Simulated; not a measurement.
# MgCdTe2 (zincblende [001] superlattice) (P-4m2): the gap up the ladder of methods

What gap does each level of theory give for MgCdTe2 (zincblende [001] superlattice) (P-4m2), and in what time?

Method: density functionals, hybrids and G0W0, plane waves, PAW.

The structure was built from a prototype and need not be the compound's stable phase.

## 1. Set-up

The structure is tetragonal, space group P-4m2 (No. 115). Conventional cell: a = 4.576 Å, b = 4.576 Å, c = 6.446 Å, α = 90.00°, β = 90.00°, γ = 90.00°. Nearest to Cd lie 4 Te at 2.81 Å. Te has 2 Mg at 2.79 Å and 2 Cd at 2.81 Å nearest. Nearest to Mg lie 4 Te at 2.79 Å. It derives from CdTe. Farther neighbours and most contacts between anions are not listed.

The structure was relaxed with PBEsol. The runs that relaxed it are not among those shown. Spin-orbit coupling is left out unless a step names it.

The logs state that the PAW files were generated under PBE.

## 2. PBEsol on the 6×6×4 mesh

Levels along a band path and on the mesh show where this functional puts the band edges.

This step: DFT, PBEsol, plane waves, PAW; PAW set soft_1.

The input, input.yaml:

```yaml
crystal:
  lattice:
    - [4.5763723604, 0.0, 0.0]
    - [0.0, 4.5763129281, 0.0]
    - [0.0, 0.0, 6.4455745465]
  atoms:
    - { symbol: Cd, position: [0.0, 0.0, 0.1247966976] }
    - { symbol: Te, position: [0.5, 0.0, 0.378355293] }
    - { symbol: Mg, position: [0.5, 0.5, 0.6248127342] }
    - { symbol: Te, position: [0.0, 0.5, 0.8712558523] }
kpoints:
  mp_grid: { grid: [6, 6, 4] }
  band_path:
    path:
      - [[0.0, 0.0, 0.0], [0.5, 0.0, 0.0], [0.5, 0.5, 0.0], [0.0, 0.5, 0.0], [0.0, 0.0, 0.0], [0.0, 0.0, 0.5], [0.5, 0.0, 0.5], [0.5, 0.5, 0.5], [0.0, 0.5, 0.5], [0.0, 0.0, 0.5]]
      - [[0.5, 0.0, 0.0], [0.5, 0.0, 0.5]]
      - [[0.0, 0.5, 0.0], [0.0, 0.5, 0.5]]
      - [[0.5, 0.5, 0.0], [0.5, 0.5, 0.5]]
    npoints: 10
hamiltonian:
  xc: pbesol
  pseudopotentials: { kind: paw, paw: { folder: soft_1 }, xc_functional: pbe }
scf:
  occupations: { method: fermi_dirac, width: 0.02 }
  n_extra_bands: 5
output:
  eigenvalues: true
  write_density: true
  write_potential: true
  elf: true
  volumetric_format: npy
```

Command:

```console
$ dft run input.yaml --threads 4 --pin off --max-ram 17510MiB --backend cpu --events-out ev --progress --plain --runs-dir out
```

Numbers of over 12 decimals in the logs are rounded to 6 here.

The program printed:

```text
Warning: 4 symmetry operations that the atoms keep within the bar at which the run's group was sought (crystal.symmetry.tolerance 1.0e-5, or twice it) were not taken beside the 4 unitary ones that the detection took (of a slab, those that keep its plane). If the more symmetric cell is meant, write the vectors of crystal.lattice to more decimals, or, with the positions in fractional coordinates, give it by lengths and [...]
scf.n_extra_bands = 5 over 31 filled bands (N_el = 62.0): the run solves 36 bands
Engine: dft, aarch64-unknown-linux-gnu
Pseudopotentials: kind: paw
Pseudopotential: Cd, paw, valence charge 20, recommended cutoff 420 eV (normal), soft_1/Cd.paw
Pseudopotential: Te, paw, valence charge 16, recommended cutoff 420 eV (normal), soft_1/Te.paw
Pseudopotential: Mg, paw, valence charge 10, recommended cutoff 420 eV (normal), soft_1/Mg.paw
Functional definition: PBEsol
  exchange = pbesol_x
  correlation = pbesol_c
Crystal: 4 atoms, lattice volume = 134.989 Å³
Basis set: ecut = 420 eV, 2661 PW (Γ)
Bands: 36, of which v1, the nominal top of the filled ones, is band 31 counted from 1 (30 counted from 0)
Symmetry: 4 space group operations
Space group: Pmm2 (ITA 25), of the structure as read, at distance tolerance 5.1e-5 Å
k-points: 48 of 144 (time reversal used)
Non-local potential: Cd, projectors of the file, l = 0: 3, l = 1: 2, l = 2: 2, l = 3: 1
Non-local potential: Te, projectors of the file, l = 0: 2, l = 1: 2, l = 2: 2, l = 3: 1
Non-local potential: Mg, projectors of the file, l = 0: 3, l = 1: 2, l = 2: 1
PAW form: soft (Blöchl's): semilocal exchange-correlation on the pseudo side does not see the compensation charge
PAW frozen core: Cd, regenerated for the run's functional, and the local potential with it (the file was generated under x = pbe(κ = 0.804, μ = 0.219515), c = pbe(β = 0.066725))
PAW frozen core: Te, regenerated for the run's functional, and the local potential with it (the file was generated under x = pbe(κ = 0.804, μ = 0.219515), c = pbe(β = 0.066725))
PAW frozen core: Mg, regenerated for the run's functional, and the local potential with it (the file was generated under x = pbe(κ = 0.804, μ = 0.219515), c = pbe(β = 0.066725))
PAW one-centre angular grid: Cd, 590 points (default); XC on 64 Gauss nodes
PAW one-centre angular grid: Te, 590 points (default); XC on 64 Gauss nodes
PAW one-centre angular grid: Mg, 110 points (default); XC on 64 Gauss nodes
Initial density: superposition of atomic densities (chi_scale 0.1, normalization cell, long waves kept (reshape's long-wave potential 0.01 eV rms))
Initial wavefunctions: pseudopotential atomic-orbital guess
Functional: x = pbesol(κ = 0.804, μ = 0.123457), c = pbesol(β = 0.046)
SCF iter   1: F=—  HF=-23901.904712 eV  |F-HF|=—  |Δ(HF+E_count)|=         —  Δρ=2.38e-2  dr2=6.66e-1  ethr=3.10e-3  ⟨swp⟩=9.0  Hψ=7633  notcnv=0
preconditioner: auto → Resta (q_TF=auto, 2.396 Å⁻¹)  ε∞=3.8  [insulator: Δε(μ)=1.367 eV  Ē_g=9.748 eV  σ=0.020 eV  W_gap=1.00  n_scr=36 (ndim 8)  ℏωp=16.3 eV  f_vac=0.100  D(μ)=0.00/eV (n_scr^D=0)  ε∞_Penn≈3.8]
SCF iter   2: F=—  HF=-23901.786803 eV  |F-HF|=—  |Δ(HF+E_count)|=   1.18e-1  Δρ=1.20e-2  dr2=1.79e-1  ethr=1.07e-3  ⟨swp⟩=3.8  Hψ=3609  notcnv=0  defer=48
SCF iter   3: F=—  HF=-23901.785307 eV  |F-HF|=—  |Δ(HF+E_count)|=   1.50e-3  Δρ=3.47e-3  dr2=1.76e-2  ethr=2.88e-4  ⟨swp⟩=3.0  Hψ=2283  notcnv=0  defer=48
SCF iter   4: F=—  HF=-23901.785645 eV  |F-HF|=—  |Δ(HF+E_count)|=   3.38e-4  Δρ=1.07e-3  dr2=1.79e-3  ethr=2.84e-5  ⟨swp⟩=2.0  Hψ=3535  notcnv=0  defer=48
SCF iter   5: F=—  HF=-23901.786021 eV  |F-HF|=—  |Δ(HF+E_count)|=   3.77e-4  Δρ=3.53e-4  dr2=2.93e-4  ethr=2.89e-6  ⟨swp⟩=2.0  Hψ=3390  notcnv=0  defer=48
SCF iter   6: F=—  HF=-23901.786324 eV  |F-HF|=—  |Δ(HF+E_count)|=   3.02e-4  Δρ=8.71e-5  dr2=1.71e-5  ethr=4.73e-7  ⟨swp⟩=2.0  Hψ=2365  notcnv=0  defer=48
SCF iter   7: F=—  HF=-23901.786360 eV  |F-HF|=—  |Δ(HF+E_count)|=   3.61e-5  Δρ=2.14e-5  dr2=8.97e-7  ethr=2.76e-8  ⟨swp⟩=2.1  Hψ=2343  notcnv=0  defer=48
SCF iter   8: F=-23901.786361 eV  HF=-23901.786361 eV  |F-HF|=7.94e-8  |Δ(HF+E_count)|=   1.70e-6  Δρ=6.96e-6  dr2=7.95e-8  ethr=1.61e-10  ⟨swp⟩=11.0  Hψ=6786  notcnv=0
SCF 1 converged in 8 iterations: F = -23901.786361 eV  dr2 = 7.95e-8
[...]
NSCF: frozen V_eff on 124 k-points
SCF converged after 8 iterations
Free energy (F): -23901.786361 eV
Harris-Foulkes:  -23901.786361 eV  (|F-HF|=7.94e-8)
Internal energy: -23901.786361 eV  (E = F + TS)
E sigma→0 (E₀):  -23901.786361 eV
Fermi energy:    6.515306 eV
--- Per-component energies (eV) ---
  E_band       = -1472.540251
  E_kinetic    = 856.239614
  E_local      = -9792.702812  (includes V_loc(G=0)·N_el)
  E_nonlocal   = 457.956832
  E_hartree    = 4419.525598
  E_xc         = -423.609778
  E_vxc        = -432.180947  (∫ρ·V_xc dr)
  E_paw        = -13511.852575  (= ΣΔE_a)
  E_vpaw       = -1400.919038  (= ΣTr[D̂ρ^β])
  E_aug_tail   = 0.000314  (compensation charges beyond the density's cutoff)
  E_ewald      = -5908.494000
  E_core_change = 1.150446  (= ΣΔE_core)
  E_smearing   = -0.000000  (= −TS)
  E_closure    = -0.000000  (closes the sum)
  Σ components = -23901.786361   (vs F -23901.786361, Δ=0.00e0)
--- Band table (eV; the first three rows and the last of 48) ---
  k-point 0: bands = [... 27 lower, 4.2305, 5.7531, 5.7950, 5.7950, 7.2184, 8.4595, 8.9023, 10.7982, ... 1 higher]
  k-point 1: bands = [... 27 lower, 4.3945, 4.8117, 5.5073, 5.5073, 8.1781, 8.7960, 9.1405, 10.1895, ... 1 higher]
  k-point 2: bands = [... 27 lower, 4.7108, 4.7111, 5.0790, 5.0791, 8.9567, 9.3081, 9.4505, 9.5880, ... 1 higher]
  k-point 47: bands = [... 27 lower, 3.5244, 3.7987, 3.9433, 3.9434, 10.3389, 10.3391, 10.3591, 11.1450, ... 1 higher]
```

It took 14 s on 4 threads of Arm Neoverse V1, shared host; peak memory 0.65 GiB.

Numbers from this step:

```
filled bands         : 31
gap                  : 1.423 eV
valence top at       : Γ
conduction bottom at : Γ
least direct gap     : 1.423 eV
```

Over mesh and path the gap is 1.423 eV, direct, at k = Γ. The program's warnings for this run: near symmetry operations not taken.

## 3. PBEsol+SOC on the 6×6×4 mesh

This run has two-component orbitals with spin-orbit coupling.

This step: DFT, PBEsol with spin-orbit coupling, plane waves, PAW; PAW set soft_1.

The input, input.yaml:

```yaml
crystal:
  lattice:
    - [4.5763723604, 0.0, 0.0]
    - [0.0, 4.5763129281, 0.0]
    - [0.0, 0.0, 6.4455745465]
  atoms:
    - { symbol: Cd, position: [0.0, 0.0, 0.1247966976] }
    - { symbol: Te, position: [0.5, 0.0, 0.378355293] }
    - { symbol: Mg, position: [0.5, 0.5, 0.6248127342] }
    - { symbol: Te, position: [0.0, 0.5, 0.8712558523] }
kpoints:
  mp_grid: { grid: [6, 6, 4] }
  band_path:
    path:
      - [0.0, 0.0, 0.0]
      - [0.5, 0.0, 0.0]
      - [0.5, 0.5, 0.0]
      - [0.0, 0.5, 0.0]
      - [0.0, 0.0, 0.5]
      - [0.5, 0.0, 0.5]
      - [0.5, 0.5, 0.5]
      - [0.0, 0.5, 0.5]
    npoints: 1
hamiltonian:
  xc: pbesol
  pseudopotentials: { kind: paw_fr, paw: { folder: soft_1 }, xc_functional: pbe }
scf:
  occupations: { method: fixed }
  n_extra_bands: 10
magnetization:
  noncollinear: true
  spin_orbit: true
output:
  eigenvalues: true
```

The program printed:

```text
[...]
non-collinear run that drives no moment, with spin-orbit: no starting moment large enough to seed its density (crystal.atoms[].spin), no starting occupations that ask for one, no magnetisation constraint and no magnetic field, so the semilocal B_xc is pinned to zero
Crystal: 4 atoms, lattice volume = 134.989 Å³
Basis set: ecut = 420 eV, 2661 PW (Γ)
Bands: 72, of which v1, the nominal top of the filled ones, is band 62 counted from 1 (61 counted from 0)
Symmetry: 4 space group operations + 4 with time reversal
[...]
k-points: 48 of 144 (time reversal used)
Projection manifold: j_resolved (fully-relativistic pseudo-atomic orbitals)
[...]
SCF converged after 9 iterations
Magnetization: |M| = 0.0000 μB,  M = (+0.0000, +0.0000, +0.0000) μB
Absolute magnetization: 0.0000 μB (∫|m|)
  site 0: m = (+0.0000, +0.0000, +0.0000) μB, |m| = 0.0000 μB  (R = 1.16 Å)
  site 1: m = (+0.0000, +0.0000, +0.0000) μB, |m| = 0.0000 μB  (R = 1.15 Å)
  site 2: m = (+0.0000, +0.0000, +0.0000) μB, |m| = 0.0000 μB  (R = 1.15 Å)
  site 3: m = (+0.0000, +0.0000, +0.0000) μB, |m| = 0.0000 μB  (R = 1.15 Å)
Free energy (F): -23909.758801 eV
[...]
Internal energy: -23909.758801 eV  (E = F + TS)
E sigma→0 (E₀):  -23909.758801 eV
Fermi energy:    6.066387 eV
[...]
--- Band table (eV; the first three rows and the last of 48) ---
  k-point 0: bands = [... 58 lower, 6.0386, 6.0386, 6.0664, 6.0664, 7.2247, 7.2247, 8.4576, 8.4576, ... 6 higher]
  k-point 1: bands = [... 58 lower, 5.3889, 5.3889, 5.7496, 5.7496, 8.1896, 8.1896, 8.7961, 8.7961, ... 6 higher]
  k-point 2: bands = [... 58 lower, 5.0479, 5.0479, 5.2655, 5.2655, 8.9595, 8.9595, 9.3039, 9.3039, ... 6 higher]
  k-point 47: bands = [... 58 lower, 3.9743, 3.9743, 4.0434, 4.0434, 10.1813, 10.1813, 10.3300, 10.3300, ... 6 higher]
```

It took 43 s on 4 threads; peak memory 1.3 GiB.

This step gave:

```
gap                  : 1.158 eV
valence top at       : Γ
conduction bottom at : Γ
least direct gap     : 1.158 eV
```

Over mesh and listed points the gap is 1.158 eV, direct, at k = Γ. PBEsol+SOC against PBEsol: 1.158 − 1.423 = −0.265 eV, with the same mesh, set of files (read in its fully relativistic form for the spin-orbit run) and cutoff, and both edges at the same k points. The spin-orbit run sees mesh and listed points alone, so its gap is an upper bound: the coupling can move an edge off these points, the more so as this crystal has no centre of inversion, and the change over the zone, its sign included where it is small, is not known. The program's warnings for this run: near symmetry operations not taken.

## 4. HSE06 on the 4×4×2 mesh

HSE06 mixes in a quarter of exact exchange at short range.

This step: DFT, HSE06, plane waves, PAW; PAW set soft_1.

Changes to input.yaml since step 3:

```diff
@@ -11,3 +11,3 @@
 kpoints:
-  mp_grid: { grid: [6, 6, 4] }
+  mp_grid: { grid: [4, 4, 2] }
   band_path:
@@ -24,11 +24,12 @@
 hamiltonian:
-  xc: pbesol
-  pseudopotentials: { kind: paw_fr, paw: { folder: soft_1 }, xc_functional: pbe }
+  xc: hse06
+  pseudopotentials: { kind: paw, paw: { folder: soft_1 } }
 scf:
   occupations: { method: fixed }
-  n_extra_bands: 10
-magnetization:
-  noncollinear: true
-  spin_orbit: true
+  n_extra_bands: 5
 output:
   eigenvalues: true
+  write_density: true
+  write_potential: true
+  elf: true
+  volumetric_format: npy
```

The program printed:

```text
[...]
davidson cushion auto → on  (no smearing: the cushion is to keep the highest requested band from converging to the state above it; pin scf.eigensolver.cushion to override)
Crystal: 4 atoms, lattice volume = 134.989 Å³
Basis set: ecut = 420 eV, 2661 PW (Γ)
Bands: 36, of which v1, the nominal top of the filled ones, is band 31 counted from 1 (30 counted from 0)
Symmetry: 4 space group operations
[...]
k-points: 18 of 32
[...]
Fermi energy:    5.407192 eV
[...]
--- Band table (eV; the first three rows and the last of 18) ---
  k-point 0: bands = [... 27 lower, 3.7248, 5.3746, 5.4072, 5.4072, 7.8055, 8.8731, 9.3624, 11.3311, ... 1 higher]
  k-point 1: bands = [... 27 lower, 4.2403, 4.2407, 4.6538, 4.6540, 9.5107, 9.7970, 9.9626, 10.1052, ... 1 higher]
  k-point 2: bands = [... 27 lower, 3.6780, 4.0199, 4.7365, 5.2616, 9.0653, 9.5697, 10.9163, 11.3660, ... 1 higher]
  k-point 17: bands = [... 27 lower, 3.0173, 3.2386, 3.4603, 3.4605, 10.8084, 10.8086, 11.0333, 11.7384, ... 1 higher]
[key lines of the parts left out:]
Free energy (F): -24154.334557 eV
```

Elapsed: 51 s, on 4 threads; peak memory 2.4 GiB.

This step gave:

* gap: 2.398 eV
* valence top at: Γ
* conduction bottom at: Γ
* least direct gap: 2.398 eV
* exact-exchange fraction: 0.25

Over mesh and listed points the gap is 2.398 eV, direct, at k = Γ. HSE06 against PBEsol: 2.398 − 1.423 = +0.975 eV. The runs also differ in mesh (6×6×4 and 4×4×2), so how much of this comes from the functional alone is not known. The program's warnings for this run: near symmetry operations not taken.

## 5. G0W0@PBEsol, 4×4×2 mesh, 261 empty bands, screening to 90 eV, PAW set soft_1 files

G0W0 replaces the xc potential by a self-energy built once from the orbitals of the start. Levels are corrected in the window of bands that the input names, at points of the mesh.

This step: G0W0 on PBEsol, plane waves, PAW; PAW set soft_1.

The input, input.yaml:

```yaml
crystal:
  lattice:
    - [4.5763723604, 0.0, 0.0]
    - [0.0, 4.5763129281, 0.0]
    - [0.0, 0.0, 6.4455745465]
  atoms:
    - { symbol: Cd, position: [0.0, 0.0, 0.1247966976] }
    - { symbol: Te, position: [0.5, 0.0, 0.378355293] }
    - { symbol: Mg, position: [0.5, 0.5, 0.6248127342] }
    - { symbol: Te, position: [0.0, 0.5, 0.8712558523] }
kpoints:
  mp_grid: { grid: [4, 4, 2] }
hamiltonian:
  xc: pbesol
  pseudopotentials: { kind: paw, paw: { folder: soft_1 }, xc_functional: pbe }
scf:
  occupations: { method: fixed }
gw:
  n_empty_bands: 261
  ecut_chi: 90.0
  qp_bands: [v2, c2]
  qp_kpoints: band_edges
  screening: { model: contour_deformation }
```

The program printed:

```text
[...]
Crystal: 4 atoms, lattice volume = 134.989 Å³
Basis set: ecut = 420 eV, 2661 PW (Γ)
Bands: 38, of which v1, the nominal top of the filled ones, is band 31 counted from 1 (30 counted from 0)
Symmetry: 4 space group operations
[...]
k-points: 18 of 32
[...]
1    33      9.3112    -6.0185    -3.6744    -9.9334  0.7762     9.5534     9.5518  root
[...]
16    30      4.2666   -15.3579     1.9557   -12.7748  0.7341     3.6241     3.6393  root
    16    31      4.2734   -15.5444     1.8819   -13.0811  0.7363     3.6795     3.6920  root
    16    32      8.2816    -7.2148    -3.6011   -11.1322  0.7726     8.6005     8.5980  root
    16    33      8.4066    -4.9547    -3.4670    -8.5667  0.7811     8.5522     8.5516  root
[key lines of the parts left out:]
SCF converged after 8 iterations
Free energy (F): -23901.752026 eV
Fermi energy:    5.802980 eV
```

It took 2.4 min on 4 threads; peak memory 1.6 GiB.

Numbers from this step:

```yaml
bands_summed: 292
rpa_eps_infinity_on_this_mesh_eigenvalues: 8.143, 9.299, 9.299
plane_waves_in_the_screening_matrix: 253
g0w0_gap_over_the_corrected_points: 2.338 eV
k_of_the_valence_top: 0, 0, 0
k_of_the_conduction_bottom: 0, 0, 0
starting_gap_on_the_mesh: 1.419 eV
z_at_the_valence_top: 0.7539
z_at_the_conduction_bottom: 0.7788
least_direct_g0w0_gap_over_the_corrected_points: 2.338 eV
```

Over 8 of 18 irreducible mesh points the G0W0 gap is 2.338 eV, direct, at k = Γ. The PBEsol gap of this run on the mesh is 1.419 eV. The two states that bound the G0W0 gap lie that far apart at the start, so the correction of the gap is 2.338 − 1.419 = +0.919 eV. The program's warnings for this run: near symmetry operations not taken.

## 6. All levels together

Each gap is the least one over the points named; times are wall times on shared hosts, not benchmarks. A G0W0 time includes the run's own self-consistent start. Runs with listed points see these and the mesh alone, so an edge that moves elsewhere is missed. Rows marked * are further runs, not shown as steps, whose inputs differ from the G0W0 step on the same start in the columns given; solver thresholds can differ too.

```
       level   mesh       files, cutoff  bands summed, screening                           points  gap (eV)  valence top  conduction bottom  least direct gap (eV)     time
      PBEsol  6×6×4  soft_1 PAW, 420 eV                        -                    mesh and path     1.423            Γ                  Γ                  1.423     14 s
  PBEsol+SOC  6×6×4  soft_1 PAW, 420 eV                        -           mesh and listed points     1.158            Γ                  Γ                  1.158     43 s
       HSE06  4×4×2  soft_1 PAW, 420 eV                        -           mesh and listed points     2.398            Γ                  Γ                  2.398     51 s
G0W0@PBEsol*  4×4×2  soft_1 PAW, 420 eV                97, 36 eV  8 of 18 irreducible mesh points     2.283            Γ                  Γ                  2.283     27 s
 G0W0@PBEsol  4×4×2  soft_1 PAW, 420 eV               292, 90 eV  8 of 18 irreducible mesh points     2.338            Γ                  Γ                  2.338  2.4 min
```

## 7. Outcome

| Item | Value |
| --- | --- |
| PBEsol, over mesh and path | 1.423 eV |
| PBEsol+SOC, over mesh and listed points | 1.158 eV |
| HSE06, over mesh and listed points | 2.398 eV |
| G0W0@PBEsol (292 bands, 4×4×2), over 8 of 18 irreducible mesh points | 2.338 eV |
| known limits | finite bands, screening cutoff and k mesh; no spin-orbit coupling in G0W0; d shells not analysed; screening cutoff under 40 eV in some runs |

What this shows: The rows run from 1.158 eV (PBEsol+SOC) to 2.398 eV (HSE06). They differ in mesh, bands and screening cutoff of G0W0 and the points over which the gap was sought as well as in level, so only pairs that share these are like for like. PBEsol+SOC against PBEsol: 1.158 − 1.423 = −0.265 eV, with the same mesh, set of files (read in its fully relativistic form for the spin-orbit run) and cutoff, and both edges at the same k points. The spin-orbit run sees mesh and listed points alone, so its gap is an upper bound: the coupling can move an edge off these points, the more so as this crystal has no centre of inversion, and the change over the zone, its sign included where it is small, is not known. G0W0@PBEsol (292 bands, 4×4×2) moves the gap of its own start on the mesh by 2.338 − 1.419 = +0.919 eV, between the same two levels. Both edges that PBEsol shows over mesh and path lie at k points where levels were corrected. Levels at other points were not corrected, so a lower G0W0 gap elsewhere in the zone is not ruled out. What spin-orbit coupling does to the G0W0 levels was not computed, so no sum with the G0W0 gap is formed. For G0W0@PBEsol: from 97 bands and 36 eV to 292 bands and 90 eV the gap moves by 2.338 − 2.283 = +0.055 eV; bands and screening cutoff rise together, so their parts are not told apart. Two runs can't test a law of convergence, so the limit is not known. For G0W0@PBEsol (292 bands, 4×4×2): the program's warnings for this run: near symmetry operations not taken. For the further run with 97 bands on the 4×4×2 mesh, the program warns: near symmetry operations not taken. The G0W0 runs are scalar-relativistic. One-shot GW is known to converge slowly in bands for compounds with shallow d shells. The cell holds Cd; the filling of the d shell and its place against the gap were not analysed here. No pair of G0W0 runs that differ in the mesh alone is shown (4×4×2 is a supercell whose nearest images lie 13 Å apart), so the error from the mesh is not known here. G0W0 is shown with one set of atomic data (soft_1 PAW), so the error from the files is not known here. A screening cutoff under 40 eV is crude: G0W0@PBEsol with 97 bands at 36 eV.

[Paths, hosts, dates, memory and timing lines, banners, echoed tables and standing remarks are left out of the program output.]

[Logs are printed without paths, hosts, clocks, repeated set-up lines and the standing remarks that a program may print on its own settings, such as how far it seeks lower states.]

[Runs of the session that timed out or met a known fault of the program may be left out.]

[Cells called generated may have been cut or substituted from an entry of the Crystallography Open Database or the Materials Project.]

[Hosts, paths, dates, database ids (printed as entryN), source tags and the programs' standing remarks are cut or masked in the printed files.]

[Where an RPA ε∞ is given, it is that of the G0W0 mesh and is not shown converged in it. Names of k-points follow the symmetry that the program found, which can be lower than the space group named. Band edges on a path are those of the sampled points; other points can move an edge, and change direct to indirect where valleys lie close.]

[Hybrid gaps are those of their k-mesh and are not shown converged in it.]
